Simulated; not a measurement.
Planning a run of the program on In2S3 (alpha (ferroelectric) quintuple layer). The input:

```yaml
crystal:
  lattice:
    - [3.9282506476, 0.0, 0.0]
    - [-1.9641253238, 3.4019648532, 0.0]
    - [0.0, 0.0, 36.0]
  atoms:
    - { symbol: S, position: [0.0, 0.0, 0.5887196064] }
    - { symbol: In, position: [0.3333333333, 0.6666666667, 0.556910263] }
    - { symbol: S, position: [0.3333333333, 0.6666666667, 0.4899524445] }
    - { symbol: In, position: [0.6666666667, 0.3333333333, 0.4447560755] }
    - { symbol: S, position: [0.0, 0.0, 0.4112803936] }
  periodic: [true, true, false]
kpoints:
  mp_grid: { grid: [6, 6, 1] }
hamiltonian:
  xc: pbe
  pseudopotentials: { kind: paw, paw: { folder: soft_1 } }
scf:
  occupations: { method: fixed }
gw:
  n_empty_bands: 266
  ecut_chi: 39.0
  qp_bands: [v2, c2]
  qp_kpoints: band_edges
  screening: { model: contour_deformation }
```

```sh
dft run input.yaml --threads 4 --pin off --max-ram 17510MiB --backend cpu --events-out ev --progress --plain --runs-dir out
```

Estimate wall time and host memory on 4 threads of Arm Neoverse V2, shared host.

It took 2 min; on shared hardware allow 60 s to 4 min. Peak host memory was 3.4 GiB. The sizes that set the cost: 9529 plane waves a state, 7 irreducible k points, 288 bands summed, 217 plane waves in the screening and 11 SCF cycles.

The screening grows as filled bands × empty bands × pairs of k points, times the square of the screening basis for the matrix.

[Paths, hosts, dates, memory and timing lines, banners, echoed tables and standing remarks are left out of the program output.]

[Logs are printed without paths, hosts, clocks, repeated set-up lines and the standing remarks that a program may print on its own settings, such as how far it seeks lower states.]

[Runs of the session that timed out or met a known fault of the program may be left out.]

[Cells called generated may have been cut or substituted from an entry of the Crystallography Open Database or the Materials Project.]

[Hosts, paths, dates, database ids (printed as entryN), source tags and the programs' standing remarks are cut or masked in the printed files.]
